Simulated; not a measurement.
## SnO2 (Cassiterite, P4_2/mnm): zone-centre modes under pressure

Aim: how do the optical modes of SnO2 (Cassiterite, P4_2/mnm) move with volume?

Calculated with an electronic-structure code; DFT LDA, scalar-relativistic, plane waves, PAW; PAW set soft_1.

## 1. Starting point

The structure is tetragonal, space group P4_2/mnm (No. 136). Conventional cell: a = 4.738 Å, b = 4.738 Å, c = 3.187 Å, α = 90.00°, β = 90.00°, γ = 90.00°. O has 3 Sn at 2.05 to 2.06 Å nearest. Nearest to Sn lie 6 O at 2.05 to 2.06 Å. Farther neighbours and most contacts between anions are not listed.

## 2. Bringing the structure to rest

Harmonic phonons are second derivatives at a point where the forces vanish, and they are wanted at zero stress, so atoms and cell are relaxed first.

input.yaml

```yaml
crystal:
  lattice:
    - [4.738, 0.0, 0.0]
    - [0.0, 4.738, 0.0]
    - [0.0, 0.0, 3.1865]
  atoms:
    - { symbol: O, position: [0.3071, 0.3071, 0.0] }
    - { symbol: O, position: [0.1929, 0.8071, 0.5] }
    - { symbol: O, position: [0.6929, 0.6929, 0.0] }
    - { symbol: O, position: [0.8071, 0.1929, 0.5] }
    - { symbol: Sn, position: [0.0, 0.0, 0.0] }
    - { symbol: Sn, position: [0.5, 0.5, 0.5] }
kpoints:
  mp_grid: { grid: [6, 6, 8] }
hamiltonian:
  xc: lda
  pseudopotentials: { kind: paw, paw: { folder: soft_1 }, xc_functional: pbe }
scf:
  occupations: { method: gaussian, width: 0.02 }
output:
  forces: true
  stress: true
  eigenvalues: true
  write_density: true
  write_potential: true
  elf: true
  volumetric_format: npy
relax:
  adjacent_minimum: "off"
  f_tol: 0.005
  max_steps: 80
  cell: { stress_tol: 0.05 }
```

Launch:

```sh
$ dft run input.yaml --threads 8 --pin off --max-ram 16384MiB --backend cpu --events-out ev --progress --plain --runs-dir out
```

Numbers of over 12 decimals in the logs are rounded to 6 here.

The program printed:

```text
Engine: dft, aarch64-unknown-linux-gnu
Pseudopotentials: kind: paw
Pseudopotential: O, paw, valence charge 6, recommended cutoff 420 eV (normal), soft_1/O.paw
Pseudopotential: Sn, paw, valence charge 14, recommended cutoff 420 eV (normal), soft_1/Sn.paw
Functional definition: SPW92
  exchange = slater_x
  correlation = pw_c
Crystal: 6 atoms, lattice volume = 71.533 Å³
Basis set: ecut = 420 eV, 1411 PW (Γ)
Bands: 32, of which v1, the nominal top of the filled ones, is band 26 counted from 1 (25 counted from 0)
Symmetry: 16 space group operations
Space group: P42/mnm (ITA 136), of the structure as read, at distance tolerance 4.2e-5 Å
k-points: 50 of 288
Non-local potential: O, projectors of the file, l = 0: 2, l = 1: 2, l = 2: 1
Non-local potential: Sn, projectors of the file, l = 0: 2, l = 1: 2, l = 2: 2, l = 3: 1
PAW form: soft (Blöchl's): semilocal exchange-correlation on the pseudo side does not see the compensation charge
PAW frozen core: O, regenerated for the run's functional, and the local potential with it (the file was generated under x = pbe(κ = 0.804, μ = 0.219515), c = pbe(β = 0.066725))
PAW frozen core: Sn, regenerated for the run's functional, and the local potential with it (the file was generated under x = pbe(κ = 0.804, μ = 0.219515), c = pbe(β = 0.066725))
PAW one-centre angular grid: O, 110 points (default); XC on 64 Gauss nodes
PAW one-centre angular grid: Sn, 590 points (default); XC on 64 Gauss nodes
Initial density: superposition of atomic densities (chi_scale 0.1, normalization cell, long waves kept (reshape's long-wave potential 0.00 eV rms))
Initial wavefunctions: pseudopotential atomic-orbital guess
Functional: x = slater, c = lda
SCF iter   1: F=—  HF=-13981.255364 eV  |F-HF|=—  |Δ(HF+E_count)|=         —  Δρ=6.92e-2  dr2=2.60e0  ethr=3.10e-3  ⟨swp⟩=6.2  Hψ=7085  notcnv=0
preconditioner: auto → Resta (q_TF=auto, 2.587 Å⁻¹)  ε∞=3.5  [insulator: Δε(μ)=1.575 eV  Ē_g=19.948 eV  σ=0.020 eV  W_gap=1.00  n_scr=18 (ndim 8)  ℏωp=31.7 eV  f_vac=0.000  D(μ)=0.00/eV (n_scr^D=0)  ε∞_Penn≈3.5]
SCF iter   2: F=—  HF=-13980.714337 eV  |F-HF|=—  |Δ(HF+E_count)|=   5.41e-1  Δρ=3.48e-2  dr2=6.45e-1  ethr=3.10e-3  ⟨swp⟩=3.0  Hψ=3508  notcnv=0  defer=91
SCF iter   3: F=—  HF=-13980.538836 eV  |F-HF|=—  |Δ(HF+E_count)|=   1.76e-1  Δρ=4.83e-3  dr2=1.46e-2  ethr=1.24e-3  ⟨swp⟩=2.7  Hψ=2727  notcnv=0  defer=91
SCF iter   4: F=—  HF=-13980.537401 eV  |F-HF|=—  |Δ(HF+E_count)|=   1.43e-3  Δρ=8.86e-4  dr2=3.57e-4  ethr=2.80e-5  ⟨swp⟩=2.9  Hψ=2911  notcnv=0  defer=91
SCF iter   5: F=—  HF=-13980.537506 eV  |F-HF|=—  |Δ(HF+E_count)|=   1.06e-4  Δρ=1.42e-4  dr2=1.38e-5  ethr=6.87e-7  ⟨swp⟩=2.4  Hψ=2366  notcnv=0  defer=91
SCF iter   6: F=—  HF=-13980.537506 eV  |F-HF|=—  |Δ(HF+E_count)|=   5.43e-7  Δρ=3.87e-5  dr2=8.98e-7  ethr=2.66e-8  ⟨swp⟩=2.0  Hψ=2362  notcnv=0  defer=91
SCF iter   7: F=-13980.537506 eV  HF=-13980.537506 eV  |F-HF|=9.03e-9  |Δ(HF+E_count)|=   2.27e-7  Δρ=6.82e-6  dr2=3.66e-8  ethr=1.92e-10  ⟨swp⟩=15.9  Hψ=13664  notcnv=0
SCF 1 converged in 7 iterations: F = -13980.537506 eV  dr2 = 3.66e-8
  greatest PAW one-centre occupation: 0.997 electrons in one spin orbital (limit 2), on the Sn atom at site 5 (counted from 0), in its partial waves of l = 2
relax step   1: F+E_penalty+E_count = -13980.53750566 eV  Δ(F+E_penalty+E_count) = +0.000e0 eV  max|allowed force component| = 1.038e-1 eV/Å  Δτ_max = 0.0000 Å  P = -1.045 GPa  Ω = 71.533 Å³  (7 SCF iters, dr2 threshold 1.00e-7 eV, accepted)
Crystal: 6 atoms, lattice volume = 71.148 Å³
Initial density: handed on by an earlier stage of this run
Initial wavefunctions: those handed on with the density
iter 1 solved again at ethr=1.42e-6 eV; its pass at ethr=3.10e-3 eV (dr2=7.38e-4 eV) is discarded
SCF iter   1: F=—  HF=-13980.542408 eV  |F-HF|=—  |Δ(HF+E_count)|=         —  Δρ=1.22e-3  dr2=7.19e-4  ethr=1.42e-6  ⟨swp⟩=2.3  Hψ=8083  notcnv=0
preconditioner: auto → Resta (q_TF=auto, 2.589 Å⁻¹)  ε∞=3.6  [insulator: Δε(μ)=1.193 eV  Ē_g=19.516 eV  σ=0.020 eV  W_gap=1.00  n_scr=18 (ndim 8)  ℏωp=31.7 eV  f_vac=0.015  D(μ)=0.00/eV (n_scr^D=0)  ε∞_Penn≈3.6]
SCF iter   2: F=—  HF=-13980.542208 eV  |F-HF|=—  |Δ(HF+E_count)|=   2.00e-4  Δρ=4.52e-4  dr2=7.89e-5  ethr=1.38e-6  ⟨swp⟩=2.0  Hψ=2180  notcnv=0
SCF iter   3: F=—  HF=-13980.542185 eV  |F-HF|=—  |Δ(HF+E_count)|=   2.30e-5  Δρ=1.96e-4  dr2=1.73e-5  ethr=1.52e-7  ⟨swp⟩=2.0  Hψ=2889  notcnv=0
SCF iter   4: F=-13980.542180 eV  HF=-13980.542180 eV  |F-HF|=7.61e-8  |Δ(HF+E_count)|=   4.58e-6  Δρ=2.42e-5  dr2=3.88e-7  ethr=1.15e-9  ⟨swp⟩=9.6  Hψ=12937  notcnv=0
SCF 2 converged in 4 iterations: F = -13980.542180 eV  dr2 = 3.88e-7
  greatest PAW one-centre occupation: 0.998 electrons in one spin orbital (limit 2), on the Sn atom at site 5 (counted from 0), in its partial waves of l = 2
relax step   2: F+E_penalty+E_count = -13980.54218041 eV  Δ(F+E_penalty+E_count) = -4.675e-3 eV  max|allowed force component| = 3.850e-2 eV/Å  Δτ_max = 0.0050 Å  P = -0.042 GPa  Ω = 71.148 Å³  energy of the carried Pulay correction = +1.322e-3 eV  (4 SCF iters, dr2 threshold 6.00e-7 eV, accepted)
Crystal: 6 atoms, lattice volume = 71.026 Å³
iter 1 solved again at ethr=1.12e-7 eV; its pass at ethr=3.10e-3 eV (dr2=5.80e-5 eV) is discarded
SCF iter   1: F=—  HF=-13980.543483 eV  |F-HF|=—  |Δ(HF+E_count)|=         —  Δρ=4.22e-4  dr2=8.24e-5  ethr=1.12e-7  ⟨swp⟩=3.0  Hψ=8685  notcnv=0
preconditioner: auto → Resta (q_TF=auto, 2.590 Å⁻¹)  ε∞=3.6  [insulator: Δε(μ)=1.192 eV  Ē_g=19.519 eV  σ=0.020 eV  W_gap=1.00  n_scr=18 (ndim 8)  ℏωp=31.8 eV  f_vac=0.014  D(μ)=0.00/eV (n_scr^D=0)  ε∞_Penn≈3.6]
SCF iter   2: F=—  HF=-13980.543460 eV  |F-HF|=—  |Δ(HF+E_count)|=   2.37e-5  Δρ=2.22e-4  dr2=2.18e-5  ethr=1.12e-7  ⟨swp⟩=2.7  Hψ=2256  notcnv=0
SCF iter   3: F=—  HF=-13980.543452 eV  |F-HF|=—  |Δ(HF+E_count)|=   7.06e-6  Δρ=7.18e-5  dr2=2.85e-6  ethr=4.20e-8  ⟨swp⟩=2.4  Hψ=2548  notcnv=0
SCF iter   4: F=-13980.543452 eV  HF=-13980.543452 eV  |F-HF|=9.51e-9  |Δ(HF+E_count)|=   7.33e-7  Δρ=1.06e-5  dr2=6.21e-8  ethr=1.15e-9  ⟨swp⟩=11.9  Hψ=12958  notcnv=0
SCF 3 converged in 4 iterations: F = -13980.543452 eV  dr2 = 6.21e-8
relax step   3: F+E_penalty+E_count = -13980.54345170 eV  Δ(F+E_penalty+E_count) = -1.271e-3 eV  max|allowed force component| = 9.299e-3 eV/Å  Δτ_max = 0.0015 Å  P = +0.141 GPa  Ω = 71.026 Å³  energy of the carried Pulay correction = +1.744e-3 eV  (4 SCF iters, dr2 threshold 6.00e-7 eV, accepted)
[...]
relax step   4: F+E_penalty+E_count = -13980.54335223 eV  Δ(F+E_penalty+E_count) = +9.947e-5 eV  max|allowed force component| = 3.158e-3 eV/Å  Δτ_max = 0.0006 Å  P = -0.028 GPa  Ω = 71.067 Å³  energy of the carried Pulay correction = +1.602e-3 eV  (4 SCF iters, dr2 threshold 1.90e-7 eV, accepted)
[...]
relax step   5: F+E_penalty+E_count = -13980.54171667 eV  Δ(F+E_penalty+E_count) = +1.636e-3 eV  max|allowed force component| = 3.077e-3 eV/Å  Δτ_max = 0.0000 Å  P = -0.067 GPa  Ω = 71.067 Å³  stress off target by 7.25e-2 GPa  SCF on the basis re-selected at this cell (its energy is not comparable with the rows above)  (5 SCF iters)
[...]
relax step   6: F+E_penalty+E_count = -13980.54179556 eV  Δ(F+E_penalty+E_count) = -7.888e-5 eV  max|allowed force component| = 9.669e-6 eV/Å  Δτ_max = 0.0002 Å  P = -0.001 GPa  Ω = 71.046 Å³  energy of the carried Pulay correction = +7.314e-5 eV  (4 SCF iters, dr2 threshold 1.31e-8 eV, accepted)
iter 1 solved again at ethr=2.95e-8 eV; its pass at ethr=3.10e-3 eV (dr2=1.53e-5 eV) is discarded
SCF iter   1: F=—  HF=-13980.541735 eV  |F-HF|=—  |Δ(HF+E_count)|=         —  Δρ=2.82e-6  dr2=2.51e-9  ethr=2.95e-8  ⟨swp⟩=4.0  Hψ=12492  notcnv=0
SCF iter   2: F=—  HF=-13980.541737 eV  |F-HF|=—  |Δ(HF+E_count)|=   1.16e-6  Δρ=1.39e-6  dr2=1.30e-9  ethr=4.83e-12  ⟨swp⟩=3.4  Hψ=3657  notcnv=0
SCF iter   3: F=—  HF=-13980.541737 eV  |F-HF|=—  |Δ(HF+E_count)|=  1.62e-10  Δρ=6.83e-7  dr2=3.37e-10  ethr=2.50e-12  ⟨swp⟩=2.1  Hψ=1959  notcnv=0
SCF iter   4: F=-13980.541737 eV  HF=-13980.541737 eV  |F-HF|=0.00e0  |Δ(HF+E_count)|=  5.82e-11  Δρ=1.35e-7  dr2=5.77e-12  ethr=1.00e-12  ⟨swp⟩=5.0  Hψ=8524  notcnv=0
SCF 7 converged in 4 iterations: F = -13980.541737 eV  dr2 = 5.77e-12
relax step   7: F+E_penalty+E_count = -13980.54173663 eV  Δ(F+E_penalty+E_count) = +5.893e-5 eV  max|allowed force component| = 1.868e-5 eV/Å  Δτ_max = 0.0000 Å  P = -0.002 GPa  Ω = 71.046 Å³  stress off target by 2.11e-3 GPa  SCF on the basis re-selected at this cell (its energy is not comparable with the rows above)  (4 SCF iters)
basis re-selected at this cell: Δ(F+E_penalty+E_count) = +5.893e-5 eV, ΔP = -0.001 GPa vs the last step (what re-selecting the basis moved, of the pressure what is left beyond the Pulay correction that the steps carried, after the strain that the cell walked since its last selection, with what the two solves' SCF thresholds leave and, on support functions, any second-order correction that the steps lacked; it is no m [...]
SCF converged after 4 iterations
Free energy (F): -13980.541737 eV
Harris-Foulkes:  -13980.541737 eV  (|F-HF|=0.00e0)
Internal energy: -13980.541737 eV  (E = F + TS)
E sigma→0 (E₀):  -13980.541737 eV
Fermi energy:    9.895363 eV
--- Per-component energies (eV) ---
  E_band       = -123.912769
  E_kinetic    = 1017.444882
  E_local      = -3153.184928  (includes V_loc(G=0)·N_el)
  E_nonlocal   = 518.558805
  E_hartree    = 1429.262686
  E_xc         = -530.088089
  E_vxc        = -523.276805  (∫ρ·V_xc dr)
  E_paw        = -9067.919116  (= ΣΔE_a)
  E_vpaw       = -841.984025  (= ΣTr[D̂ρ^β])
  E_aug_tail   = 0.004003  (compensation charges beyond the density's cutoff)
  E_ewald      = -4195.857448
  E_core_change = 1.237468  (= ΣΔE_core)
  E_smearing   = -0.000000  (= −TS)
  E_closure    = -0.000000  (closes the sum)
  Σ components = -13980.541737   (vs F -13980.541737, Δ=0.00e0)
--- Forces (eV/Å), atoms counted from 1 ---
  atom   1  O     -0.00001868    -0.00001868     0.00000000
  atom   2  O      0.00001868    -0.00001868     0.00000000
  atom   3  O      0.00001868     0.00001868    -0.00000000
  atom   4  O     -0.00001868     0.00001868    -0.00000000
  atom   5  Sn    -0.00000000    -0.00000000     0.00000000
  atom   6  Sn     0.00000000     0.00000000     0.00000000
  max |Σ_I F_I| component: 1.73e-18 eV/Å
--- Stress (GPa, compression-positive) ---
       -0.002115      -0.000000       0.000000
       -0.000000      -0.002115      -0.000000
        0.000000      -0.000000      -0.000911
  P = ⅓ Tr σ = -0.0017 GPa (-0.017 kbar)
--- Band table (eV; the first three rows and the last of 50) ---
  k-point 0: bands = [... 22 lower, 8.0375, 8.5021, 8.5021, 9.3033, 10.4874, 15.2735, 15.4131, 15.4131, ... 2 higher]
  k-point 1: bands = [... 22 lower, 7.4484, 8.5374, 8.5374, 9.1664, 11.4475, 15.5956, 16.0694, 16.0694, ... 2 higher]
  k-point 2: bands = [... 22 lower, 6.7767, 8.4357, 8.4357, 8.7799, 13.0429, 16.0746, 17.5047, 17.5047, ... 2 higher]
  k-point 49: bands = [... 22 lower, 8.3185, 8.3185, 8.4584, 8.4584, 14.0331, 14.0331, 17.9766, 17.9766, ... 2 higher]
--- Relaxed structure (5 steps of the walk, 5 accepted, 2 SCFs on fresh bases) ---
  F+E_penalty+E_count = -13980.54173663 eV   max|allowed force component| = 1.868e-5 eV/Å   (the final SCF, on the basis selected at the relaxed cell)
  cell:  # Å, volume = 71.0463 Å³
    - [4.720188, 0, 0]
    - [0, 4.720188, 0]
    - [0, 0, 3.188766]
  atoms:
    - { symbol: O, position: [0.306075, 0.306075, 0] }
    - { symbol: O, position: [0.193925, 0.806075, 0.500000] }
    - { symbol: O, position: [0.693925, 0.693925, 0] }
    - { symbol: O, position: [0.806075, 0.193925, 0.500000] }
    - { symbol: Sn, position: [0, 0, 0] }
    - { symbol: Sn, position: [0.5, 0.5, 0.500000] }
```

It took 5.5 s on 8 threads of Arm Neoverse V2, shared host; peak memory 0.48 GiB.

Relaxation path:

```
step  energy less that of the first step (eV)  largest force component (eV/Å)  pressure (GPa)  volume (Å³)
   1                                   0.0000                          0.1038           -1.04        71.53
   2                                  -0.0047                          0.0385           -0.04        71.15
   3                                  -0.0059                          0.0093            0.14        71.03
   4                                  -0.0058                          0.0032           -0.03        71.07
  5*                                  -0.0042                          0.0031           -0.07        71.07
   6                                  -0.0043                          0.0000            0.00        71.05
  7*                                  -0.0042                          0.0000            0.00        71.05
```

Relaxation steps marked * repeat the geometry before them on a plane-wave basis chosen anew for their cell, so energy and pressure can jump there.

The run keeps the 16 symmetry operations that it works with, so distortions that break them were not tested.

```
conventional cell, symmetrised  before  after  change
                         a (Å)   4.738  4.720  -0.4 %
                         b (Å)   4.738  4.720  -0.4 %
                         c (Å)   3.187  3.189  +0.1 %
              volume (Å³/atom)   11.92  11.84  -0.7 %
```

Final coordinates:

```cif
data_structure
_symmetry_space_group_name_H-M 'P 1'
_symmetry_Int_Tables_number 1
_cell_length_a 4.7202
_cell_length_b 4.7202
_cell_length_c 3.1888
_cell_angle_alpha 90.000
_cell_angle_beta 90.000
_cell_angle_gamma 90.000
_cell_volume 71.05
loop_
_atom_site_label
_atom_site_type_symbol
_atom_site_fract_x
_atom_site_fract_y
_atom_site_fract_z
_atom_site_occupancy
O1 O 0.30607 0.30607 0.00000 1
O2 O 0.19393 0.80607 0.50000 1
O3 O 0.69393 0.69393 0.00000 1
O4 O 0.80607 0.19393 0.50000 1
Sn5 Sn 0.00000 0.00000 0.00000 1
Sn6 Sn 0.50000 0.50000 0.50000 1
```

This step gave:

```
pressure          : -0.001713 GPa
gap on the k-mesh : 1.184 eV
volume per atom   : 11.84 Å³
```

ELF in the ab plane at fractional z = 0.000, with atoms of O and Sn within 0.2 Å of it. It is the smooth field of the valence electrons, not physical close to the nuclei.

Ten even steps from '_' (0.00) to '@' (0.83), each cell a mean:
```
____::..______..--==--::..__
..::::..____..++%%@@%%++::..
::....______::%%@@@@@@%%++::
..__________::%%@@**++@@%%--
____________..**%%####@@%%--
____..::--....--**@@@@@@**::
__::**%%%%**--..::==**==::__
..++@@@@%%%%##::..__..______
..++@@%%==##@@++..__________
..==%%@@##%%@@**..______....
::::==%%@@@@%%==______..::::
__..::--****==..____..::..__
____..::....________..::..__
```
Columns run along a (4.7 Å), rows up along b (4.7 Å). Atoms in or near the plane, at fractional coordinates: O at (0.31, 0.31), O at (0.69, 0.69), Sn at (0.00, 0.00).

Electrostatic potential energy in the ab plane at fractional z = 0.000, with atoms of O and Sn within 0.2 Å of it. With pseudopotentials it is smooth inside the atoms' cores, unlike the true potential.

Ten even steps from '_' (-29 eV) to '@' (16 eV), each cell a mean:
```
@@++::**%%@@@@@@@@@@%%==--##
--::==%%@@@@@@@@@@%%##**--::
++**##%%@@@@@@@@++::..==##++
%%%%@@@@@@@@@@%%::____::##%%
@@@@@@@@@@@@@@%%--____==%%@@
@@@@@@@@@@@@%%%%##++++%%@@@@
@@@@@@@@%%%%%%%%%%@@@@@@@@@@
@@@@%%--..::##%%@@@@@@@@@@@@
@@@@**______++@@@@@@@@@@@@@@
####**..__..**@@@@@@@@%%%%##
--==**++==**@@@@@@@@@@##++--
**----##%%@@@@@@@@@@%%++::++
@@##::**%%@@@@@@@@@@%%==--@@
```
Columns run along a (4.7 Å; values clipped at the 3rd and 97th percentile), rows up along b (4.7 Å). Atoms in or near the plane, at fractional coordinates: O at (0.31, 0.31), O at (0.69, 0.69), Sn at (0.00, 0.00).

Valence density in the ab plane at fractional z = 0.000, with atoms of O and Sn within 0.2 Å of it. It is the smooth field of the valence electrons, not physical close to the nuclei.

Values in e/Å³, 13 rows by 14 columns, each cell a mean:
```
 9  5  2  0  0  0  0  0  0  0  0  1  3  7
 3  2  1  0  0  0  0  0  0  1  1  1  1  2
 0  0  0  0  0  0  0  0  2  3  4  2  1  0
 0  0  0  0  0  0  0  1  3  7  7  3  1  0
 0  0  0  0  0  0  0  1  2  5  5  2  1  0
 0  0  0  0  0  0  0  0  1  1  2  1  0  0
 0  0  0  1  1  1  0  0  0  0  0  0  0  0
 0  0  1  2  4  2  1  0  0  0  0  0  0  0
 0  0  1  5  8  5  2  0  0  0  0  0  0  0
 0  0  1  4  6  4  1  0  0  0  0  0  0  0
 1  1  1  1  2  1  1  0  0  0  0  0  0  1
 6  4  1  0  0  0  0  0  0  0  0  0  2  5
12  7  2  0  0  0  0  0  0  0  0  1  4  9
```
Columns run along a (4.7 Å), rows up along b (4.7 Å). Atoms in or near the plane, at fractional coordinates: O at (0.31, 0.31), O at (0.69, 0.69), Sn at (0.00, 0.00).

In this step the volume went from 11.92 to 11.84 Å³/atom.

## 3. Tight relaxation

A first tight relaxation and response on 8×8×8 k points, not shown, drew a warning on the mesh, so the tight relaxation is repeated on 12×12×12 points.

input.yaml

```yaml
crystal:
  lattice:
    - [4.7201877157, 0.0, 0.0]
    - [0.0, 4.7201877157, 0.0]
    - [0.0, 0.0, 3.1887662489]
  atoms:
    - { symbol: O, position: [0.3060749334, 0.3060749334, 0.0] }
    - { symbol: O, position: [0.1939250666, 0.8060749334, 0.5] }
    - { symbol: O, position: [0.6939250666, 0.6939250666, 0.0] }
    - { symbol: O, position: [0.8060749334, 0.1939250666, 0.5] }
    - { symbol: Sn, position: [0.0, 0.0, 0.0] }
    - { symbol: Sn, position: [0.5, 0.5, 0.5] }
kpoints:
  mp_grid: { grid: [12, 12, 12] }
hamiltonian:
  xc: lda
  pseudopotentials: { kind: paw, paw: { folder: soft_1 }, xc_functional: pbe }
scf:
  occupations: { method: fixed }
output:
  forces: true
  stress: true
  eigenvalues: true
relax:
  adjacent_minimum: "off"
  f_tol: 0.001
  max_steps: 60
  cell: { stress_tol: 0.01 }
```

The program printed:

```text
[...]
Crystal: 6 atoms, lattice volume = 71.046 Å³
Basis set: ecut = 420 eV, 1411 PW (Γ)
Bands: 32, of which v1, the nominal top of the filled ones, is band 26 counted from 1 (25 counted from 0)
Symmetry: 16 space group operations
[...]
k-points: 196 of 1728
[...]
cell:  # Å, volume = 71.0463 Å³
    - [4.7201877157, 0.0, 0.0]
    - [0.0, 4.7201877157, 0.0]
    - [0.0, 0.0, 3.1887662489]
  atoms:
    - { symbol: O, position: [0.3060749334, 0.3060749334, 0.0] }
    - { symbol: O, position: [0.1939250666, 0.8060749334, 0.5] }
    - { symbol: O, position: [0.693925, 0.693925, 0.0] }
    - { symbol: O, position: [0.8060749334, 0.1939250666, 0.5] }
    - { symbol: Sn, position: [0.0, 0.0, 0.0] }
    - { symbol: Sn, position: [0.5, 0.5, 0.5] }
[key lines of the parts left out:]
SCF converged after 6 iterations
Free energy (F): -13980.541801 eV
Fermi energy:    9.303266 eV
P = ⅓ Tr σ = 0.0000 GPa (0.000 kbar)
```

Wall time 6.4 s (8 threads); peak memory 0.65 GiB.

Little changed from the start: no atom moved by 0.005 Å and no cell edge by 0.1 %.

This step gave:

| Quantity | Value |
| --- | --- |
| pressure | 1.23e-5 GPa |

The largest force component left is 0.037 meV/Å and the pressure is 0.000 GPa, within the tolerances set. The cell now holds 11.84 Å³/atom.

(Part 1 of 4 ends here.)

[Logs are printed without paths, hosts, clocks, repeated set-up lines and the standing remarks that a program may print on its own settings, such as how far it seeks lower states.]

[Hosts, paths, dates, database ids (printed as entryN), source tags and the programs' standing remarks are cut or masked in the printed files.]
